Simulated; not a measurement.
# NiSi2/Si/NiSi2: the effect of an inserted layer, part 6 of 7

The clean NiSi2/Si/NiSi2 junction against two with a changed interface. Both electrodes are NiSi2 fluorite(111); the barrier is Si diamond(111) (whole bilayers). In the first transport cell, after relaxation, the nearest pair of electrode and barrier is Si–Si at 2.36 Å, along the normal, at the lower face and Si–Si at 2.36 Å, along the normal, at the upper one. Added layers are forced onto the same net, whatever their own spacing. All share a net of side 3.854 Å, which strains the lower electrode by +0.4 % and the barrier by -0.4 %, against typed lattice constants near PBE's. The first steps treat the bulk electrodes alone.

PBE DFT, plane waves, PAW files (the session's first sound run).

So far, transmission at the Fermi level (a spin, zone mean): step 4 (transmission over a wide range of energy, inserted clean, atomic planes in the …) 0.0942; step 5 (conductance on a fine mesh, inserted clean, atomic planes in the barrier 6) 0.125; step 7 (transmission over a wide range of energy, inserted 1 monolayer of La at the …) 0.0941.

### 8. Conductance on a fine mesh, inserted 1 monolayer of La at the left face, gap between the electrodes 14.56 Å

Level of this step: PBE DFT, plane waves, PAW files; ballistic transmission by layer matching between semi-infinite leads.

The conductance of the changed junction, on the mesh and energies of the first conductance run.

input.yaml

```yaml
crystal:
  lattice:
    - [3.854, 0.0, 0.0]
    - [-1.927, 3.3376619062, 0.0]
    - [0.0, 0.0, 78.9387701907]
  atoms:
    - { symbol: Si, position: [0.0, 0.0, 0.0886763245] }
    - { symbol: Si, position: [0.66666667, 0.33333333, 0.1085134482] }
    - { symbol: Ni, position: [0.0, 0.0, 0.1185759876] }
    - { symbol: Si, position: [0.33333333, 0.66666667, 0.128638527] }
    - { symbol: Si, position: [0.0, 0.0, 0.1484756507] }
    - { symbol: Ni, position: [0.33333333, 0.66666667, 0.1585381901] }
    - { symbol: Si, position: [0.66666667, 0.33333333, 0.1686007295] }
    - { symbol: Si, position: [0.33333333, 0.66666667, 0.1884378532] }
    - { symbol: Ni, position: [0.66666667, 0.33333333, 0.1985003926] }
    - { symbol: Si, position: [0.0, 0.0, 0.208562932] }
    - { symbol: Si, position: [0.66666667, 0.33333333, 0.2284000557] }
    - { symbol: Ni, position: [0.0, 0.0, 0.2384625951] }
    - { symbol: Si, position: [0.33333333, 0.66666667, 0.2485251345] }
    - { symbol: Si, position: [0.0, 0.0, 0.2683622582] }
    - { symbol: Ni, position: [0.33333333, 0.66666667, 0.2784247976] }
    - { symbol: Si, position: [0.66666667, 0.33333333, 0.288487337] }
    - { symbol: Si, position: [0.33333333, 0.66666667, 0.3083244607] }
    - { symbol: Ni, position: [0.66666667, 0.33333333, 0.3183870001] }
    - { symbol: Si, position: [0.0, 0.0, 0.3284495395] }
    - { symbol: Si, position: [0.66666667, 0.33333333, 0.3482866632] }
    - { symbol: Ni, position: [0.0, 0.0, 0.3583492026] }
    - { symbol: Si, position: [0.33333333, 0.66666667, 0.368411742] }
    - { symbol: Si, position: [0.0, 0.0, 0.3882488658] }
    - { symbol: Ni, position: [0.33333333, 0.66666667, 0.3983114052] }
    - { symbol: Si, position: [0.66666667, 0.33333333, 0.4065366199] }
    - { symbol: La, position: [0.0, 0.0, 0.4312123386] }
    - { symbol: Si, position: [0.0, 0.0, 0.4704774694] }
    - { symbol: Si, position: [0.33333333, 0.66666667, 0.4806802796] }
    - { symbol: Si, position: [0.33333333, 0.66666667, 0.5108704964] }
    - { symbol: Si, position: [0.66666667, 0.33333333, 0.520872704] }
    - { symbol: Si, position: [0.66666667, 0.33333333, 0.5510321849] }
    - { symbol: Si, position: [0.0, 0.0, 0.5609771827] }
    - { symbol: Si, position: [0.0, 0.0, 0.5909223182] }
    - { symbol: Ni, position: [0.33333333, 0.66666667, 0.6016885948] }
    - { symbol: Si, position: [0.66666667, 0.33333333, 0.6117511342] }
    - { symbol: Si, position: [0.33333333, 0.66666667, 0.631588258] }
    - { symbol: Ni, position: [0.66666667, 0.33333333, 0.6416507974] }
    - { symbol: Si, position: [0.0, 0.0, 0.6517133368] }
    - { symbol: Si, position: [0.66666667, 0.33333333, 0.6715504605] }
    - { symbol: Ni, position: [0.0, 0.0, 0.6816129999] }
    - { symbol: Si, position: [0.33333333, 0.66666667, 0.6916755393] }
    - { symbol: Si, position: [0.0, 0.0, 0.711512663] }
    - { symbol: Ni, position: [0.33333333, 0.66666667, 0.7215752024] }
    - { symbol: Si, position: [0.66666667, 0.33333333, 0.7316377418] }
    - { symbol: Si, position: [0.33333333, 0.66666667, 0.7514748655] }
    - { symbol: Ni, position: [0.66666667, 0.33333333, 0.7615374049] }
    - { symbol: Si, position: [0.0, 0.0, 0.7715999443] }
    - { symbol: Si, position: [0.66666667, 0.33333333, 0.791437068] }
    - { symbol: Ni, position: [0.0, 0.0, 0.8014996074] }
    - { symbol: Si, position: [0.33333333, 0.66666667, 0.8115621468] }
    - { symbol: Si, position: [0.0, 0.0, 0.8313992705] }
    - { symbol: Ni, position: [0.33333333, 0.66666667, 0.8414618099] }
    - { symbol: Si, position: [0.66666667, 0.33333333, 0.8515243493] }
    - { symbol: Si, position: [0.33333333, 0.66666667, 0.871361473] }
    - { symbol: Ni, position: [0.66666667, 0.33333333, 0.8814240124] }
    - { symbol: Si, position: [0.0, 0.0, 0.8914865518] }
    - { symbol: Si, position: [0.66666667, 0.33333333, 0.9113236755] }
kpoints:
  mp_grid: { grid: [8, 8, 1] }
scf:
  occupations: { method: fermi_dirac, width: 0.1 }
  max_iter: 150
hamiltonian:
  xc: pbe
output:
  transmission:
    kmesh: [24, 24]
    e_range: [-0.26, 0.27]
    de: 0.0375
    leads: [[10, 13], [43, 46]]
```

The run is started by

```console
dft run input.yaml --threads 8 --pin off --max-ram 24576MiB --backend cpu --events-out ev --progress --plain --runs-dir out
```

Numbers of over 12 decimals in the logs are rounded to 6 here.

The log of the run:

```text
[...]
Crystal: 57 atoms, lattice volume = 1015.417 Å³
Basis set: ecut = 420 eV, 19931 PW (Γ)
Bands: 287, of which v1, the nominal top of the filled ones, is band 230 counted from 1 (229 counted from 0)
Symmetry: 6 space group operations
[...]
k-points: 10 of 64 (time reversal used)
[...]
SCF iter   1: F=—  HF=-125133.355610 eV  |F-HF|=—  |Δ(HF+E_count)|=         —  Δρ=1.38e-2  dr2=5.09e1  ethr=1.77e-3  ⟨swp⟩=8.6  Hψ=14332  notcnv=0  defer=40
[...]
SCF iter  12: F=-125132.882608 eV  HF=-125132.882608 eV  |F-HF|=1.77e-8  |Δ(HF+E_count)|=   3.16e-8  Δρ=1.37e-6  dr2=3.20e-8  ethr=2.18e-11  ⟨swp⟩=16.9  Hψ=10127  notcnv=0
SCF 1 converged in 12 iterations: F = -125132.882608 eV  dr2 = 3.20e-8
[...]
transmission: 374 of 3721 steps passed
transmission: 748 of 3721 steps passed
[...]
transmission: 3721 of 3721 steps passed
SCF converged after 12 iterations
Free energy (F): -125132.882608 eV
[...]
Internal energy: -125132.332132 eV  (E = F + TS)
E sigma→0 (E₀):  -125132.607370 eV
Entropy (-TS):   -0.550476 eV (-9.657 meV/atom)
Fermi energy:    8.695323 eV
[...]
--- Band table (eV; the first three rows and the last of 10) ---
  k-point 0: bands = [... 226 lower, 9.4968, 9.6922, 9.7182, 9.8339, 9.8713, 9.8713, 9.9118, 9.9118, ... 53 higher]
  k-point 1: bands = [... 226 lower, 9.2428, 9.3075, 9.3792, 9.4279, 9.4912, 9.5079, 9.5444, 9.5587, ... 53 higher]
  k-point 2: bands = [... 226 lower, 8.4920, 8.6144, 8.6268, 8.6491, 8.7368, 8.7711, 8.8145, 8.9538, ... 53 higher]
  k-point 9: bands = [... 226 lower, 7.3969, 7.3991, 7.7375, 8.0055, 8.1285, 8.1309, 9.0768, 9.0995, ... 53 higher]
--- Transmission ---
  basis      : 121 plane waves across, 61 finite elements along
  points     : 61, standing for a mesh of 24 x 24
[...]
filled         : 20.7 meV under the level at which it is neutral
    channels       : 1.019097e0 a spin
[...]
slowest decay  : 0.0205 /Å at (0.2083, 0.1667)
[...]
filled         : 17.6 meV under the level at which it is neutral
    channels       : 1.019097e0 a spin
[...]
slowest decay  : 0.0171 /Å at (0.3333, 0.1667)
  junction   : crystal 0 to crystal 1, 20.40 to 58.54 Å
    transmission   : 6.662023e-2 a spin
[...]
resistance     : 2.4889e-2 Ω µm² beyond half of each lead's own
```

Run time: 4.1 min. Hardware: 8 threads of Arm Neoverse V2, shared host; peak memory 9.9 GiB; 27 min of CPU time.

This step gave:

| Item | Value |
| --- | --- |
| transmission at the Fermi level (a spin, zone mean) | 0.06662 |
| channels of the lower lead | 1.019 |
| channels of the upper lead | 1.019 |
| ballistic conductance of the lower lead | 6.22e14 S/m² |
| junction conductance | 3.77e13 S/m² |
| error estimates by source, in the log's order | 0.2, 0.1, 19.1, 33, 8.5 % |
| resistance-area product beyond the leads | 0.02489 Ω um² |

One spin. The transmission, zone mean by energy, zero at the Fermi level:

```
energy (eV)  transmission, zone mean
     -0.260                    0.119
     -0.223                    0.103
     -0.185                   0.0932
     -0.147                   0.0687
     -0.110                   0.0735
     -0.072                   0.0765
     -0.035                   0.0820
      0.003                   0.0666
      0.040                   0.0484
      0.077                   0.0463
      0.115                   0.0438
      0.152                   0.0475
      0.190                   0.0490
      0.228                   0.0516
      0.265                   0.0517
```

One spin. The open channels, zone mean by energy, zero at the Fermi level:

```
energy (eV)  lower lead  upper lead
     -0.260       0.821       0.842
     -0.223       0.894       0.873
     -0.185       0.894       0.915
     -0.147       0.946       0.936
     -0.110        1.01       0.988
     -0.072        1.01        1.01
     -0.035        1.03        1.03
      0.003        1.02        1.02
      0.040        1.04        1.06
      0.077        1.08        1.08
      0.115        1.13        1.13
      0.152        1.14        1.14
      0.190        1.16        1.16
      0.228        1.24        1.24
      0.265        1.28        1.28
```

Transmission over k1 and k2. At 0.0025 eV from the Fermi level; zeros and values more than six decades under the largest are shown at that floor.

log10 of the mean of each cell; the least values stand at a floor. Values, 12 rows by 16 columns:
```
-2.9 -2.6 -2.6 -2.9 -6.1 -6.1 -2.9 -2.5 -2.6 -3.0 -3.6 -5.3 -6.1 -6.1 -4.2 -3.4
-3.5 -2.5 -1.6 -0.8 -1.9 -2.5 -1.5 -0.9 -1.5 -2.2 -4.0 -5.8 -6.1 -6.1 -6.1 -5.5
-6.1 -3.2 -1.0 -0.9 -1.3 -1.3 -1.2 -1.3 -0.9 -1.0 -2.4 -6.1 -6.1 -6.1 -6.1 -6.1
-6.1 -6.1 -2.7 -1.6 -1.0 -0.6 -0.5 -0.5 -0.7 -1.1 -2.0 -2.8 -6.1 -6.1 -5.2 -5.2
-3.2 -2.7 -1.3 -1.6 -1.2 -0.4 -0.4 -0.5 -0.4 -0.4 -1.2 -1.5 -1.5 -1.7 -3.2 -3.2
-3.0 -2.4 -1.2 -0.9 -1.0 -0.5 -0.4 -0.8 -0.5 -0.5 -0.4 -0.8 -1.0 -1.0 -2.2 -2.7
-3.1 -2.9 -2.2 -0.9 -1.4 -0.9 -0.5 -0.4 -0.6 -0.5 -0.4 -0.5 -1.2 -0.9 -1.3 -2.6
-3.9 -3.8 -4.1 -3.2 -2.4 -2.0 -1.2 -0.6 -0.5 -0.3 -0.4 -0.7 -1.2 -2.0 -2.4 -3.5
-6.1 -6.1 -6.1 -6.1 -6.1 -6.1 -1.8 -1.3 -0.9 -1.1 -1.0 -0.9 -1.3 -1.6 -2.4 -6.1
-6.1 -6.1 -6.1 -6.1 -6.1 -6.1 -1.7 -0.9 -0.9 -1.1 -1.9 -1.7 -1.0 -0.7 -1.3 -3.1
-3.4 -4.2 -6.1 -6.1 -6.1 -5.0 -3.3 -2.5 -2.0 -1.3 -2.4 -6.1 -1.6 -1.5 -2.1 -2.6
-3.2 -3.2 -4.1 -6.1 -6.1 -5.5 -3.3 -3.1 -3.0 -2.9 -4.0 -6.1 -6.1 -4.6 -3.0 -2.9
```
Columns: k1 (b1) from -0.5 to 0.458; rows upwards: k2 (b2) from -0.5 to 0.458.

G = 3.8e13 S/m² (1/G = 0.0265 Ω µm²), 0.51 times the clean junction. The largest error estimate is 33 %, from the leads' potential steps. In the worse lead the potential repeats within 12 meV, which the program lets pass, though it still puts 33 % of error on the junction's conductance through them.

### 9. Relaxing the interfaces, 15 atoms, inserted 1 monolayer of Ta at the left face

This step: PBE DFT, plane waves, PAW files.

System of this step: NiSi2/1 monolayer of Ta/Si/NiSi2. The cell holds 15 atoms: 12 Si, 2 Ni and 1 Ta. Its edges and angles: a = 3.854 Å, b = 3.854 Å, c = 36.304 Å, α = 90.0°, β = 90.0°, γ = 120.0°. Vacuum lies along c.

The new interface needs a relaxation of its own, since bond lengths at the faces set the dipole and the overlap. A short slab in vacuum serves: only the barrier and the layers next to it are taken over, and later cells can add or drop layers in the barrier's middle. The dipole correction removes the field that unlike faces would set up across the vacuum.

input.yaml

```yaml
crystal:
  lattice:
    - [3.854, 0.0, 0.0]
    - [-1.927, 3.3376619062, 0.0]
    - [0.0, 0.0, 36.3039332232]
  atoms:
    - { symbol: Si, position: [0.33333333, 0.66666667, 0.220361798] }
    - { symbol: Si, position: [0.0, 0.0, 0.2634256699] }
    - { symbol: Ni, position: [0.33333333, 0.66666667, 0.2849576058] }
    - { symbol: Si, position: [0.66666667, 0.33333333, 0.3064895418] }
    - { symbol: Ta, position: [0.0, 0.0, 0.3559828356] }
    - { symbol: Si, position: [0.0, 0.0, 0.4347621783] }
    - { symbol: Si, position: [0.33333333, 0.66666667, 0.4565644694] }
    - { symbol: Si, position: [0.33333333, 0.66666667, 0.5219713426] }
    - { symbol: Si, position: [0.66666667, 0.33333333, 0.5437736337] }
    - { symbol: Si, position: [0.66666667, 0.33333333, 0.6091805069] }
    - { symbol: Si, position: [0.0, 0.0, 0.630982798] }
    - { symbol: Si, position: [0.0, 0.0, 0.6935104582] }
    - { symbol: Ni, position: [0.33333333, 0.66666667, 0.7150423942] }
    - { symbol: Si, position: [0.66666667, 0.33333333, 0.7365743301] }
    - { symbol: Si, position: [0.33333333, 0.66666667, 0.779638202] }
kpoints:
  mp_grid: { grid: [8, 8, 1] }
scf:
  occupations: { method: fermi_dirac, width: 0.1 }
  max_iter: 150
hamiltonian:
  xc: pbe
efield:
  axis: 3
  dipole_correction: true
relax:
  f_tol: 0.04
  max_steps: 60
output:
  forces: true
```

The log of the run:

```text
[...]
Crystal: 15 atoms, lattice volume = 466.990 Å³
Basis set: ecut = 420 eV, 9169 PW (Γ), exchange–correlation on 54×54×486 points (8 copies of the dense FFT grid, shifted against one another)
Bands: 64, of which v1, the nominal top of the filled ones, is band 49 counted from 1 (48 counted from 0)
Symmetry: 6 space group operations
[...]
- { symbol: Si, position: [0.666667, 0.333333, 0.602673] }
    - { symbol: Si, position: [9.504595693330976e-18, -3.289549701252718e-17, 0.624407] }
    - { symbol: Si, position: [1.3381391509466302e-17, -3.289549701252716e-17, 0.689426] }
    - { symbol: Ni, position: [0.333333, 0.666667, 0.712885] }
    - { symbol: Si, position: [0.666667, 0.333333, 0.734038] }
    - { symbol: Si, position: [0.333333, 0.666667, 0.776257] }
[key lines of the parts left out:]
SCF converged after 4 iterations
Free energy (F): -29239.132859 eV
Fermi energy:    2.635606 eV
Dipole field:    D = -0.001584 V/Å  (p = -0.004088 e·Å, saw-weighted, corrected)
Work function:   Φ+ = 5.3148 eV   Φ− = 5.2573 eV
```

It took 24 s on 8 threads; peak memory 1.5 GiB.

The steps of the relaxation:

```
step  energy less that of the first step (eV)  largest force component (eV/Å)
   1                                   0.0000                          1.9365
   2                                  -0.9101                          1.0888
   3                                  -1.3114                          0.7140
   4                                  -1.4202                          0.5907
   5                                  -1.4462                          0.1644
   6                                  -1.4490                          0.3090
   7                                  -1.4569                          0.0094
   8                                  -1.4569                          0.0094
```

Forces are held to the 6 operations that the run works with; a distortion that breaks them can't arise in this run.

The atoms that moved most (Å):

```
atom     dx     dy      dz  length
 Ni3  0.000  0.000   0.620   0.620
 Si1  0.000  0.000   0.561   0.561
 Si4  0.000  0.000   0.545   0.545
 Si6  0.000  0.000  -0.296   0.296
 Si7  0.000  0.000  -0.246   0.246
 Si8  0.000  0.000  -0.240   0.240
Si11  0.000  0.000  -0.239   0.239
 Si9  0.000  0.000  -0.237   0.237
```

The relaxed structure:

```cif
data_structure
_symmetry_space_group_name_H-M 'P 1'
_symmetry_Int_Tables_number 1
_cell_length_a 3.8540
_cell_length_b 3.8540
_cell_length_c 36.3039
_cell_angle_alpha 90.000
_cell_angle_beta 90.000
_cell_angle_gamma 120.000
_cell_volume 466.99
loop_
_atom_site_label
_atom_site_type_symbol
_atom_site_fract_x
_atom_site_fract_y
_atom_site_fract_z
_atom_site_occupancy
Si1 Si 0.33333 0.66667 0.23581 1
Si2 Si 0.00000 0.00000 0.26988 1
Ni3 Ni 0.33333 0.66667 0.30203 1
Si4 Si 0.66667 0.33333 0.32150 1
Ta5 Ta 0.00000 0.00000 0.35531 1
Si6 Si 0.00000 0.00000 0.42661 1
Si7 Si 0.33333 0.66667 0.44979 1
Si8 Si 0.33333 0.66667 0.51536 1
Si9 Si 0.66667 0.33333 0.53725 1
Si10 Si 0.66667 0.33333 0.60267 1
Si11 Si 0.00000 0.00000 0.62441 1
Si12 Si 0.00000 0.00000 0.68943 1
Ni13 Ni 0.33333 0.66667 0.71289 1
Si14 Si 0.66667 0.33333 0.73404 1
Si15 Si 0.33333 0.66667 0.77626 1
```

The largest force component on a free atom ends at 0.0094 eV/Å. The work functions of the outer faces are 5.26 and 5.31 eV.

(Part 6 of 7 ends here.)

[Logs are printed without paths, hosts, clocks, repeated set-up lines and the standing remarks that a program may print on its own settings, such as how far it seeks lower states.]

[Hosts, paths, dates, database ids (printed as entryN), source tags and the programs' standing remarks are cut or masked in the printed files.]
